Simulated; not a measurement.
# SiGeH2 (chair-type functionalised monolayer): band edges against the vacuum level

Aim: where the band edges of SiGeH2 (chair-type functionalised monolayer) lie below the vacuum, level by level.

Main program and level: unnamed code; density functionals and G0W0, plane waves, PAW, Coulomb interaction cut off across the vacuum.

Report form: the programs' logs are mostly left out.

## Step 1: The structure

The cell holds 4 atoms: 1 Si, 1 Ge and 2 H. Its edges and angles: a = 3.973 Å, b = 3.973 Å, c = 30.700 Å, α = 90.0°, β = 90.0°, γ = 120.0°. Vacuum lies along c.

The structure was relaxed with PBE. The runs that relaxed it are not among those shown. The Coulomb interaction is cut off across the vacuum.

## Step 2: PBE, 6×6×1 mesh

The cheap functional maps the bands first; the places of the edges decide which points the dearer methods must see.

This step: DFT, PBE, plane waves, PAW; PAW set soft_1.

Contents of input.yaml:

```yaml
crystal:
  lattice:
    - [3.9728191049, 0.0, 0.0]
    - [-1.9864095525, 3.4405622695, 0.0]
    - [0.0, 0.0, 30.7]
  atoms:
    - { symbol: Si, position: [0.3333333333, 0.6666666667, 0.5125844937] }
    - { symbol: Ge, position: [0.6666666667, 0.3333333333, 0.4890252892] }
    - { symbol: H, position: [0.3333333333, 0.6666666667, 0.5614593608] }
    - { symbol: H, position: [0.6666666667, 0.3333333333, 0.4385406392] }
  periodic: [true, true, false]
kpoints:
  mp_grid: { grid: [6, 6, 1] }
  band_path:
    path:
      - [0, 0, 0]
      - [0.5, 0, 0]
      - [0.3333333333333, 0.3333333333333, 0]
      - [0, 0, 0]
    npoints: 10
hamiltonian:
  xc: pbe
  pseudopotentials: { kind: paw, paw: { folder: soft_1 } }
scf:
  occupations: { method: fermi_dirac, width: 0.02 }
  n_extra_bands: 5
output:
  eigenvalues: true
  write_density: true
  write_potential: true
  elf: true
  volumetric_format: npy
```

Started as:

```console
$ dft run input.yaml --threads 4 --pin off --max-ram 17510MiB --backend cpu --events-out ev --progress --plain --runs-dir out
```

Wall time 1.5 s (4 threads of AMD EPYC 9R45, shared host); peak memory 0.61 GiB; 5.2 s of CPU time.

Numbers from this step:

```yaml
filled_bands: 10
gap: 1.795 eV
valence_top_at: Γ
conduction_bottom_at: Γ
least_direct_gap: 1.795 eV
cell_height: 30.7 Å
thickness_between_outer_atoms: 3.774 Å
ionisation_potential_top_face: 5.035 eV
electron_affinity_top_face: 3.240 eV
```

The gap is direct, at Γ.

Planar mean of the electrostatic potential energy against height above the sheet's middle:

height above the sheet's middle (Å), planar mean of the electrostatic potential energy (eV) and a bar from the least value:
```
       -8        0.0 ##############################
       -7        0.0 ##############################
       -6        0.0 ##############################
       -5        0.0 ##############################
       -4        0.0 ##############################
       -3       -0.1 ##############################
       -2       -2.0 ##########################
       -1       -5.6 #################
        0      -13.4 
        1       -6.3 ################
        2       -2.0 ##########################
        3       -0.1 ##############################
        4        0.0 ##############################
        5        0.0 ##############################
        6        0.0 ##############################
        7        0.0 ##############################
        8        0.0 ##############################
```

## Step 3: HSE06, 3×3×1 mesh

The screened hybrid is the usual rung above semilocal functionals: a quarter of exact exchange, cut off beyond a few ångström.

This step: DFT, HSE06, plane waves, PAW; PAW set soft_1.

Contents of input.yaml:

```yaml
crystal:
  lattice:
    - [3.9728191049, 0.0, 0.0]
    - [-1.9864095525, 3.4405622695, 0.0]
    - [0.0, 0.0, 30.7]
  atoms:
    - { symbol: Si, position: [0.3333333333, 0.6666666667, 0.5125844937] }
    - { symbol: Ge, position: [0.6666666667, 0.3333333333, 0.4890252892] }
    - { symbol: H, position: [0.3333333333, 0.6666666667, 0.5614593608] }
    - { symbol: H, position: [0.6666666667, 0.3333333333, 0.4385406392] }
  periodic: [true, true, false]
kpoints:
  mp_grid: { grid: [3, 3, 1] }
  band_path:
    path: [[0.0, 0.0, 0.0], [0.5, 0.0, 0.0], [0.3333333333, 0.3333333333, 0.0]]
    npoints: 1
hamiltonian:
  xc: hse06
  pseudopotentials: { kind: paw, paw: { folder: soft_1 } }
scf:
  occupations: { method: fixed }
  n_extra_bands: 5
  convergence: { dr2_threshold: 1.0e-10 }
output:
  eigenvalues: true
```

Run time: 7.1 s. Hardware: 4 threads; peak memory 1 GiB.

This step gave:

- gap: 2.679 eV
- valence top at: Γ
- conduction bottom at: Γ
- least direct gap: 2.679 eV
- cell height: 30.7 Å
- thickness between outer atoms: 3.774 Å
- ionisation potential (top face): 5.453 eV
- electron affinity (top face): 2.774 eV
- exact-exchange fraction: 0.25

The gap stands +0.88 eV against PBE.

## Step 4: PBE0, 3×3×1 mesh

PBE0 keeps its quarter of exact exchange at all distances, which suits crystals with ε∞ near 4 best.

This step: DFT, PBE0, plane waves, PAW; PAW set soft_1.

Edit input.yaml of step 3 so:

```diff
@@ -17,3 +17,3 @@
 hamiltonian:
-  xc: hse06
+  xc: pbe0
   pseudopotentials: { kind: paw, paw: { folder: soft_1 } }
@@ -22,3 +22,2 @@
   n_extra_bands: 5
-  convergence: { dr2_threshold: 1.0e-10 }
 output:
```

Wall time 7 s (4 threads); peak memory 1 GiB; 23 s of CPU time.

Numbers from this step:

* gap: 3.403 eV
* valence top at: Γ
* conduction bottom at: Γ
* least direct gap: 3.403 eV
* ionisation potential (top face): 5.822 eV
* electron affinity (top face): 2.419 eV

The gap stands +1.61 eV against PBE.

## Step 5: G0W0@PBE, 143 bands, 6×6×1 mesh

Now the one-shot GW correction: screening in the RPA, then the self-energy of the levels asked for. This step takes PAW set soft_1 files.

This step: G0W0 on PBE, plane waves, PAW; PAW set soft_1.

Edit input.yaml of step 4 so:

```diff
@@ -12,8 +12,5 @@
 kpoints:
-  mp_grid: { grid: [3, 3, 1] }
-  band_path:
-    path: [[0.0, 0.0, 0.0], [0.5, 0.0, 0.0], [0.3333333333, 0.3333333333, 0.0]]
-    npoints: 1
+  mp_grid: { grid: [6, 6, 1] }
 hamiltonian:
-  xc: pbe0
+  xc: pbe
   pseudopotentials: { kind: paw, paw: { folder: soft_1 } }
@@ -21,4 +18,7 @@
   occupations: { method: fixed }
-  n_extra_bands: 5
-output:
-  eigenvalues: true
+gw:
+  n_empty_bands: 133
+  ecut_chi: 27.0
+  qp_bands: [v2, c2]
+  qp_kpoints: band_edges
+  screening: { model: contour_deformation }
```

Elapsed: 10 s, on 4 threads; peak memory 1.4 GiB.

This step gave:

- bands summed: 143
- plane waves in the screening matrix: 141
- G0W0 gap on the mesh: 2.942 eV
- k of the valence top: 0, 0, 0
- k of the conduction bottom: 0, 0, 0
- starting gap on the mesh: 1.795 eV
- least direct G0W0 gap on the computed points: 2.942 eV

The gap on the mesh goes from 1.79 eV to 2.94 eV, a correction of +1.15 eV. Between the two edge states, bare exchange in place of the xc potential would open the gap by 5.40 eV, and correlation takes back 4.25 eV.

## Step 6: G0W0@PBE, 388 bands, 6×6×1 mesh

Bands and screening cutoff are moved together, since each hides the error of the other.

Edit input.yaml of step 5 so:

```diff
@@ -19,4 +19,4 @@
 gw:
-  n_empty_bands: 133
-  ecut_chi: 27.0
+  n_empty_bands: 378
+  ecut_chi: 54.0
   qp_bands: [v2, c2]
```

The job ended after 47 s (4 threads; peak memory 3.8 GiB).

This step gave:

| Item | Value |
| --- | --- |
| bands summed | 388 |
| plane waves in the screening matrix | 403 |
| G0W0 gap on the mesh | 3.095 eV |
| k of the valence top | 0, 0, 0 |
| k of the conduction bottom | 0, 0, 0 |
| starting gap on the mesh | 1.795 eV |
| least direct G0W0 gap on the computed points | 3.095 eV |

Against the run with 6×6×1 mesh, 133 empty bands, screening to 27 eV, PAW set soft_1 files, the gap moves by +0.15 eV.

## Step 7: G0W0@PBE, 823 bands, 6×6×1 mesh

Edit input.yaml of step 6 so:

```diff
@@ -18,5 +18,6 @@
   occupations: { method: fixed }
+  convergence: { dr2_threshold: 1.0e-10 }
 gw:
-  n_empty_bands: 378
-  ecut_chi: 54.0
+  n_empty_bands: 813
+  ecut_chi: 90.0
   qp_bands: [v2, c2]
```

It took 3.6 min on 4 threads; peak memory 11 GiB; 14 min of CPU time.

Numbers from this step:

| Item | Value |
| --- | --- |
| bands summed | 823 |
| plane waves in the screening matrix | 785 |
| G0W0 gap on the mesh | 3.147 eV |
| k of the valence top | 0, 0, 0 |
| k of the conduction bottom | 0, 0, 0 |
| starting gap on the mesh | 1.795 eV |
| least direct G0W0 gap on the computed points | 3.147 eV |

Against the run with 6×6×1 mesh, 378 empty bands, screening to 54 eV, PAW set soft_1 files, the gap moves by +0.05 eV.

## Step 8: G0W0@PBE, 1504 bands, 6×6×1 mesh

Edit input.yaml of step 7 so:

```diff
@@ -18,6 +18,5 @@
   occupations: { method: fixed }
-  convergence: { dr2_threshold: 1.0e-10 }
 gw:
-  n_empty_bands: 813
-  ecut_chi: 90.0
+  n_empty_bands: 1494
+  ecut_chi: 135.0
   qp_bands: [v2, c2]
```

Wall time 16 min (4 threads); peak memory 7.7 GiB.

Numbers from this step:

| Item | Value |
| --- | --- |
| bands summed | 1504 |
| plane waves in the screening matrix | 1487 |
| G0W0 gap on the mesh | 3.147 eV |
| k of the valence top | 0, 0, 0 |
| k of the conduction bottom | 0, 0, 0 |
| starting gap on the mesh | 1.795 eV |
| least direct G0W0 gap on the computed points | 3.147 eV |

Against the run with 6×6×1 mesh, 813 empty bands, screening to 90 eV, PAW set soft_1 files, the gap moves by +0.001 eV.

## Step 9: Edges on one scale

Energies in eV below the vacuum level of the top face. Times are wall times on 4 threads of AMD EPYC 9R45, shared host, good to a factor of about two.

```tsv
level	mesh	ionisation potential	electron affinity	difference	time
PBE	6×6×1	5.03	3.24	1.79	1.5 s
HSE06	3×3×1	5.45	2.77	2.68	7.1 s
PBE0	3×3×1	5.82	2.42	3.40	7 s
G0W0@PBE, 143 bands	6×6×1	5.17	2.23	2.94	10 s
G0W0@PBE, 388 bands	6×6×1	5.56	2.47	3.10	47 s
G0W0@PBE, 823 bands	6×6×1	5.80	2.65	3.15	3.6 min
G0W0@PBE, 1504 bands	6×6×1	5.91	2.76	3.15	16 min
```

## Step 10: Results

| Property | Result |
| --- | --- |
| PBE | IP 5.03 eV, EA 3.24 eV |
| HSE06 | IP 5.45 eV, EA 2.77 eV |
| PBE0 | IP 5.82 eV, EA 2.42 eV |
| G0W0@PBE, 1504 bands (short of the band limit) | IP 5.91 eV, EA 2.76 eV |
| estimated G0W0 limit | IP 6.05 eV, EA 2.90 eV |
| known limits | not at the basis limit; coarse mesh for a sheet; no spin-orbit coupling |

What this shows: From 143 to 1504 bands the ionisation potential grows by +0.74 eV while the gap changes by +0.21 eV. A line in one over the bands estimates limits of 6.05 eV and 2.90 eV; the pair below gives 6.01 eV for the first. Against PBE, G0W0 at that limit moves the valence edge by −1.01 eV and the conduction edge by +0.34 eV. Absolute G0W0 levels, the valence edge above all, usually converge more slowly with bands than the gap, and all values hold for this one mesh. The mesh in the plane is coarse for a sheet; gap and any exciton binding can still move on denser ones. The many-body steps are scalar-relativistic: spin-orbit coupling is not in them.

[Paths, hosts, dates, memory and timing lines, banners, echoed tables and standing remarks are left out of the program output.]

[Logs are printed without paths, hosts, clocks, repeated set-up lines and the standing remarks that a program may print on its own settings, such as how far it seeks lower states.]

[Runs of the session that timed out or met a known fault of the program may be left out.]

[Cells called generated may have been cut or substituted from an entry of the Crystallography Open Database or the Materials Project.]

[Hosts, paths, dates, database ids (printed as entryN), source tags and the programs' standing remarks are cut or masked in the printed files.]
